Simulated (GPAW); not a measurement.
## wurtzite (AlN)₁₋ₓ(ScN)ₓ at x = 0: the N K absorption edge

What does the N K edge look like in wurtzite (AlN)₁₋ₓ(ScN)ₓ at x = 0?

Method: X-ray absorption from dipole matrix elements to empty bands, plane-wave PAW LDA, in GPAW 26.7.0.

## 1. Set-up

The structure is hexagonal, space group P6_3mc (No. 186). Conventional cell: a = 3.112 Å, b = 3.112 Å, c = 4.982 Å, α = 90.00°, β = 90.00°, γ = 120.00°. Nearest to Al lie 4 N at 1.89 Å. Nearest to N lie 4 Al at 1.89 Å. 16-atom wurtzite cell, 0 of 8 Al sites taken by Sc at random, lattice constants typed for the ends and interpolated (Vegard). Farther neighbours and most contacts between anions are not listed.

Structure file:

```xyz
16
Lattice="6.2240 0.0000 0.0000 0.0000 5.3901 0.0000 0.0000 0.0000 4.9820" Properties=species:S:1:pos:R:3 pbc="T T T"
Al    0.0000    0.0000    0.0000
N     0.0000    1.7967    0.5975
Al    0.0000    1.7967    2.4910
N     0.0000    0.0000    3.0885
Al    1.5560    2.6951    0.0000
N     1.5560    4.4918    0.5975
Al    1.5560    4.4918    2.4910
N     1.5560    2.6951    3.0885
Al    3.1120    0.0000    0.0000
N     3.1120    1.7967    0.5975
Al    3.1120    1.7967    2.4910
N     3.1120    0.0000    3.0885
Al    4.6680    2.6951    0.0000
N     4.6680    4.4918    0.5975
Al    4.6680    4.4918    2.4910
N     4.6680    2.6951    3.0885
```

## 2. Relaxation

Bond lengths around the absorber set the edge shape, so the atoms are relaxed before any spectrum.

Input file relax.py:

```python
import numpy as np
from ase import Atoms
from ase.parallel import parprint, paropen
from gpaw import GPAW, PW, FermiDirac, Mixer, MixerDif, setup_paths
from ase.optimize import BFGS

atoms = Atoms('AlNAlNAlNAlNAlNAlNAlNAlN',
    cell=[[6.224, 0, 0],
     [0, 5.390142, 0],
     [0, 0, 4.982]],
    scaled_positions=[[0, 0, 0],
     [0, 0.333333, 0.119938],
     [0, 0.333333, 0.5],
     [0, 0, 0.619938],
     [0.25, 0.5, 0],
     [0.25, 0.833333, 0.119938],
     [0.25, 0.833333, 0.5],
     [0.25, 0.5, 0.619938],
     [0.5, 0, 0],
     [0.5, 0.333333, 0.119938],
     [0.5, 0.333333, 0.5],
     [0.5, 0, 0.619938],
     [0.75, 0.5, 0],
     [0.75, 0.833333, 0.119938],
     [0.75, 0.833333, 0.5],
     [0.75, 0.5, 0.619938]],
    pbc=True)
atoms.calc = GPAW(legacy_gpaw=True, mode=PW(500, force_complex_dtype=True), xc='LDA', setups={},
    kpts={'size': (3, 3, 4), 'gamma': True}, occupations=FermiDirac(0.08),
    charge=0, mixer=Mixer(0.1, 5, 50), maxiter=150,
    convergence={'density': 0.0001, 'eigenstates': 1e-6}, txt='relax.txt')
steps = []
opt = BFGS(atoms, logfile='-')
opt.attach(lambda: steps.append([atoms.get_potential_energy(), float(np.linalg.norm(atoms.get_forces(), axis=1).max())]))
done = opt.run(fmax=0.05, steps=30)
out = dict(done=bool(done), steps=steps, frac=atoms.get_scaled_positions().tolist())
import json
with paropen('out.json', 'w') as f:
    json.dump(out, f)
```

Started as:

```sh
$ OMP_NUM_THREADS=1 mpirun -n 4 gpaw python relax.py
```

Numbers of over 12 decimals in the logs are rounded to 6 here.

The log of the run:

```text
Input parameters:
  convergence: {density: 0.0001,
                eigenstates: 1e-06}
  kpts: {gamma: True,
         size: (3, 3, 4)}
  maxiter: 150
  mixer: {backend: pulay,
          beta: 0.1,
          method: separate,
          nmaxold: 5,
          weight: 50}
  mode: {ecut: 500.0,
         force_complex_dtype: True,
         name: pw}
  occupations: {fixmagmom: False,
                name: fermi-dirac,
[...]
Fermi level: 7.80465

Gap: 4.156 eV
Transition (v -> c):
  (s=0, k=0, n=31, [0.00, 0.00, 0.00]) -> (s=0, k=0, n=32, [0.00, 0.00, 0.00])
No difference between direct/indirect transitions

Forces in eV/Ang:
[...]
14 Al   -0.00129   -0.00177   -0.00201
 15 N    -0.00044   -0.00135   -0.00416
Step     Time          Energy          fmax
BFGS:    0 01:20:34     -126.346343        0.121410
BFGS:    1 01:20:40     -126.348690        0.078037
BFGS:    2 01:20:47     -126.350228        0.015908
[key lines of the parts left out:]
Converged after 5 iterations.
Dipole moment: (-0.000000, 4.447961, -6.921589) |e|*Ang
Free energy:   -126.350228
```

Elapsed: 34 s, on 4 MPI ranks of Arm Neoverse V1, shared host; peak memory 0.27 GiB; 2.3 min of CPU time.

In 2 steps the energy fell by 4 meV (energies extrapolated to zero smearing) and the largest force to 0.016 eV/Å. No atom moved by more than 0.005 Å.

## 3. Ground state of the crystal

A plain self-consistent run shows whether there is a gap, which decides the set-up of the core-hole run.

Input file scf.py:

```python
import numpy as np
from ase import Atoms
from ase.parallel import parprint, paropen
from gpaw import GPAW, PW, FermiDirac, Mixer, MixerDif, setup_paths
from gpaw.test import gen
setup_paths.insert(0, '.')
gen('N', name='nch1s', xcname='LDA', corehole=(1, 0, 0), write_xml=True)
from gpaw.mpi import world
world.barrier()

atoms = Atoms('AlNAlNAlNAlNAlNAlNAlNAlN',
    cell=[[6.224, 0, 0],
     [0, 5.390142, 0],
     [0, 0, 4.982]],
    scaled_positions=[[0, 0.9999632, 0.0009048],
     [0, 0.3331413, 0.118979],
     [0, 0.3333323, 0.5008833],
     [0, 0.9999946, 0.6190664],
     [0.249999, 0.4999673, 0.0009026],
     [0.250012, 0.8331349, 0.1189792],
     [0.2499991, 0.8333282, 0.5008819],
     [0.2500119, 0.4999973, 0.6190686],
     [0.5, 0.9999691, 0.0009008],
     [0.5, 0.333138, 0.1189803],
     [0.5, 0.3333264, 0.5008793],
     [0.5, 0.9999981, 0.6190675],
     [0.750001, 0.4999673, 0.0009026],
     [0.749988, 0.8331349, 0.1189792],
     [0.7500009, 0.8333282, 0.5008819],
     [0.7499881, 0.4999973, 0.6190686]],
    pbc=True)
atoms.calc = calc = GPAW(legacy_gpaw=True, mode=PW(500, force_complex_dtype=True), xc='LDA', setups={1: 'nch1s'},
    kpts={'size': (4, 5, 5), 'gamma': True}, occupations=FermiDirac(0.05),
    charge=0, mixer=Mixer(0.1, 5, 50), maxiter=150,
    convergence={'density': 0.0001, 'eigenstates': 1e-6}, txt='scf.txt')
energy = atoms.get_potential_energy() + calc.get_reference_energy()
ef = calc.get_fermi_level()
out = dict(energy=energy, fermi=ef, forces=atoms.get_forces().tolist())
parprint(f'all-electron energy {energy:.4f} eV, Fermi level {ef:.4f} eV')
ev = np.array([[calc.get_eigenvalues(k, s) for k in range(len(calc.get_ibz_k_points()))] for s in range(calc.get_number_of_spins())])
out['homo'], out['lumo'], out['counts'] = ev[ev < ef].max(), ev[ev > ef].min(), sorted(set((ev < ef).sum((0, 2)).tolist()))
out['filled'] = (ev[:, 0] < ef).sum(1).tolist()
import json
with paropen('out.json', 'w') as f:
    json.dump(out, f)
```

Started as:

```sh
$ OMP_NUM_THREADS=1 mpirun -n 4 gpaw python scf.py
```

The log of the run:

```text
Input parameters:
  convergence: {density: 0.0001,
                eigenstates: 1e-06}
  kpts: {gamma: True,
         size: (4, 5, 5)}
  maxiter: 150
  mixer: {backend: pulay,
          beta: 0.1,
          method: separate,
          nmaxold: 5,
          weight: 50}
  mode: {ecut: 500.0,
         force_complex_dtype: True,
         name: pw}
  occupations: {fixmagmom: False,
                name: fermi-dirac,
                width: 0.05}
  setups: {1: nch1s}

Initialize ...

[... PAW data sets ...]

Reference energy: -64394.366007  # eV

Spin-paired calculation

[... convergence settings ...]
Symmetries present (total): 2
  [... symmetry matrices ...]

100 k-points: 4 x 5 x 5 Monkhorst-Pack grid + [1/8,0.000000,0.000000]
39 k-points in the irreducible part of the Brillouin zone
       k-points in crystal coordinates                weights
   0:     0.00000000    0.00000000    0.00000000          1/100
   1:     0.00000000    0.00000000    0.20000000          2/100
   2:     0.00000000    0.00000000    0.40000000          2/100
   3:     0.00000000    0.20000000   -0.40000000          2/100
   4:     0.00000000    0.20000000   -0.20000000          2/100
   5:     0.00000000    0.20000000    0.00000000          2/100
   6:     0.00000000    0.20000000    0.20000000          2/100
   7:     0.00000000    0.20000000    0.40000000          2/100
   8:     0.00000000    0.40000000   -0.40000000          2/100
   9:     0.00000000    0.40000000   -0.20000000          2/100
          ...
  38:     0.50000000    0.40000000    0.40000000          2/100

Wave functions: Plane wave expansion
  Cutoff energy: 500.000 eV
  Number of coefficients (min, max): 4220, 4279
  Pulay-stress correction: 0.000000 eV/Ang^3 (de/decut=0.000000)
  Using FFTW library
  Wavefunction extrapolation:
    Improved wavefunction reuse through dual PAW basis

Occupation numbers: Fermi-Dirac:
  width: 0.0500  # eV

Eigensolver
   Davidson(niter=2)

Densities:
  Coarse grid: 35*28*27 grid
  Fine grid: 70*56*54 grid
  Total Charge: 0.000000

Density mixing:
  Method: separate
  Backend: pulay
  Linear mixing parameter: 0.1
  old densities: 5
  Width of damping distribution: 1.1
  Damping of long wavelength oscillations: 50

[... Hamiltonian set-up ...]
Number of atoms: 16
Number of atomic orbitals: 64
Number of bands in calculation: 43
Number of valence electrons: 64
Bands to converge: occupied

... initialized

Initializing position-dependent things.

Density initialized from atomic densities
Creating initial wave functions:
  43 bands from LCAO basis set

Positions:
   0 Al     0.000000    5.389944    0.004508    ( 0.0000,  0.0000,  0.0000)
   1 N      0.000000    1.795679    0.592753    ( 0.0000,  0.0000,  0.0000)
   2 Al     0.000000    1.796708    2.495401    ( 0.0000,  0.0000,  0.0000)
   3 N      0.000000    5.390113    3.084189    ( 0.0000,  0.0000,  0.0000)
   4 Al     1.555994    2.694895    0.004497    ( 0.0000,  0.0000,  0.0000)
   5 N      1.556075    4.490715    0.592754    ( 0.0000,  0.0000,  0.0000)
   6 Al     1.555994    4.491757    2.495394    ( 0.0000,  0.0000,  0.0000)
[...]
13 N      4.667925    4.490715    0.592754    ( 0.0000,  0.0000,  0.0000)
  14 Al     4.668006    4.491757    2.495394    ( 0.0000,  0.0000,  0.0000)
  15 N      4.667926    2.695056    3.084200    ( 0.0000,  0.0000,  0.0000)

Unit cell:
           periodic     x           y           z      points  spacing
  1. axis:    yes    6.224000    0.000000    0.000000    35     0.1778
  2. axis:    yes    0.000000    5.390142    0.000000    28     0.1925
  3. axis:    yes    0.000000    0.000000    4.982000    27     0.1845

  Lengths:   6.224000   5.390142   4.982000
  Angles:   90.000000  90.000000  90.000000

Effective grid spacing dv^(1/3) = 0.1849

iter:   1  -141.707795
iter:   2  -134.573420   -1.05  -0.56
iter:   3  -126.633937   -0.42  -0.67
iter:   4  -126.658658   -1.09  -1.07
iter:   5  -126.395157   -1.88  -1.41
iter:   6  -126.353028   -2.86  -1.97
iter:   7  -126.356045   -3.52  -2.33
iter:   8  -126.350466c  -3.66  -2.44
iter:   9  -126.350481c  -5.52  -3.77
iter:  10  -126.350523c  -5.49  -3.79
iter:  11  -126.350479c  -5.56  -3.45
iter:  12  -126.350479c  -7.21c -4.34c

Converged after 12 iterations.

Dipole moment: (-0.000000, 4.448451, -6.923058) |e|*Ang

Energy contributions relative to reference atoms: (reference = -64394.366007)

Kinetic:       +109.860697
Potential:      -88.125459
External:        +0.000000
XC:            -147.508132
Entropy (-ST):   -0.000000
Local:           -0.577586
SIC:             +0.000000
--------------------------
Free energy:   -126.350479
Extrapolated:  -126.350479

Showing only first 2 kpts
 Kpt  Band  Eigenvalues  Occupancy
  0    30      5.68096    2.00000
  0    31      5.90494    2.00000
  0    32     10.06107    0.00000
  0    33     11.48473    0.00000

  1    30      5.62132    2.00000
  1    31      5.62222    2.00000
  1    32     10.73291    0.00000
  1    33     10.98298    0.00000

Fermi level: 7.13111

Gap: 4.156 eV
Transition (v -> c):
  (s=0, k=0, n=31, [0.00, 0.00, 0.00]) -> (s=0, k=0, n=32, [0.00, 0.00, 0.00])
No difference between direct/indirect transitions

Forces in eV/Ang:
  0 Al    0.00000   -0.01217   -0.00656
  1 N     0.00000   -0.00975    0.00371
  2 Al    0.00000   -0.00119   -0.00442
  3 N     0.00000   -0.00067    0.00548
  4 Al   -0.00003   -0.01190   -0.00706
  5 N    -0.00065   -0.00873    0.00411
  6 Al    0.00009   -0.00163   -0.00508
[...]
13 N     0.00065   -0.00873    0.00411
 14 Al   -0.00009   -0.00163   -0.00508
 15 N     0.00055   -0.00113    0.00524
Scalar-relativistic atomic LDA calculation for N (Nitrogen, Z=7)
Core hole in 1s state (1s occupation: 2.0)
300 radial gridpoints.
|------------------------------------------------|
|------------------------------------------------|
[... the atom generator's iteration count ...]

Energy contributions:
-------------------------
Kinetic:      +53.816217
XC:            -6.142385
Potential:   -101.727472
-------------------------
Total:        -54.053639

state      eigenvalue         ekin         rmax
-----------------------------------------------
1s^2.0 :   -14.019608    21.782698        0.149
2s^2.0 :    -0.676924     2.368146        1.016
2p^3.0 :    -0.265967     1.838177        0.965
-----------------------------------------------
(units: Bohr and Hartree)

Generating PAW setup
Kinetic energy of the core from tauc = 43.592016
Cutoffs:
rc(s)=1.140
rc(p)=1.000
rc(d)=1.090
rc(vbar)=1.120
rc(comp)=1.090
rc(nct)=1.140

Kinetic energy of the core states: 43.565395
Charge: 0.0
Core electrons: 2.0
Valence electrons: 5.0
Pseudo-core charge: 0.013034
Shape function alpha=8.417
Pseudo-electron charge 5.012684
state    eigenvalue         norm
--------------------------------
2s(2) :    -0.676924     1.071713
*s    :     0.323076
2p(3) :    -0.265967     0.952074
*p    :     0.734033
*d    :     0.000000
--------------------------------

Diagonalizing with gridspacing h=0.050

state   all-electron     PAW
-------------------------------
2s:      -0.676924    -0.677975
2p:      -0.265967    -0.268121
*d:                    0.048644
*f:                    0.076426
-------------------------------
all-electron energy -64520.7165 eV, Fermi level 7.1311 eV
```

The job ended after 44 s (4 MPI ranks; peak memory 0.29 GiB).

The mesh shows a gap of 4.16 eV. The excited electron is kept all the same, so that all members of the series, with or without a gap, are treated alike.

## 4. Cell without a hole, the energy reference

The photon energy needs a difference of total energies, so the cell and mesh of the coming hole run are first run without a hole.

Edit scf.py of step 3 so:

```diff
@@ -32,3 +32,3 @@
 atoms.calc = calc = GPAW(legacy_gpaw=True, mode=PW(500, force_complex_dtype=True), xc='LDA', setups={1: 'nch1s'},
-    kpts={'size': (4, 5, 5), 'gamma': True}, occupations=FermiDirac(0.05),
+    kpts={'size': (3, 3, 3), 'gamma': True}, occupations=FermiDirac(0.02),
     charge=0, mixer=Mixer(0.1, 5, 50), maxiter=150,
```

The log of the run:

```text
Input parameters:
  convergence: {density: 0.0001,
                eigenstates: 1e-06}
  kpts: {gamma: True,
         size: (3, 3, 3)}
  maxiter: 150
  mixer: {backend: pulay,
          beta: 0.1,
          method: separate,
          nmaxold: 5,
          weight: 50}
  mode: {ecut: 500.0,
         force_complex_dtype: True,
         name: pw}
  occupations: {fixmagmom: False,
                name: fermi-dirac,
[...]
--------------------------------
2s(2) :    -0.676924     1.071713
*s    :     0.323076
2p(3) :    -0.265967     0.952074
*p    :     0.734033
*d    :     0.000000
--------------------------------

Diagonalizing with gridspacing h=0.050

state   all-electron     PAW
-------------------------------
2s:      -0.676924    -0.677975
2p:      -0.265967    -0.268121
*d:                    0.048644
*f:                    0.076426
-------------------------------
all-electron energy -64520.7085 eV, Fermi level 6.7168 eV
[key lines of the parts left out:]
Converged after 12 iterations.
Dipole moment: (-0.000000, 4.447401, -6.921000) |e|*Ang
Free energy:   -126.342537
Fermi level: 6.71681
```

The job ended after 15 s (4 MPI ranks; peak memory 0.23 GiB; 61 s of CPU time).

Reference energy: -64520.709 eV with the cores included.

(Part 1 of 3 ends here.)

[Banner, clock and machine lines of the logs are left out without a mark of their own.]

[Logs are printed without paths, hosts, clocks, repeated set-up lines and the standing remarks that a program may print on its own settings, such as how far it seeks lower states.]

[Hosts, paths, dates, database ids (printed as entryN), source tags and the programs' standing remarks are cut or masked in the printed files.]

[Lists of maxima count a maximum above −3 eV only where it reaches 4 % of the highest in the window and stands out from its surroundings by 2 % of it (1.5 % where it reaches 55 %); shoulders and weaker maxima are passed over, and of the rest the first, up to two pre-edge ones and the few strongest are named.]
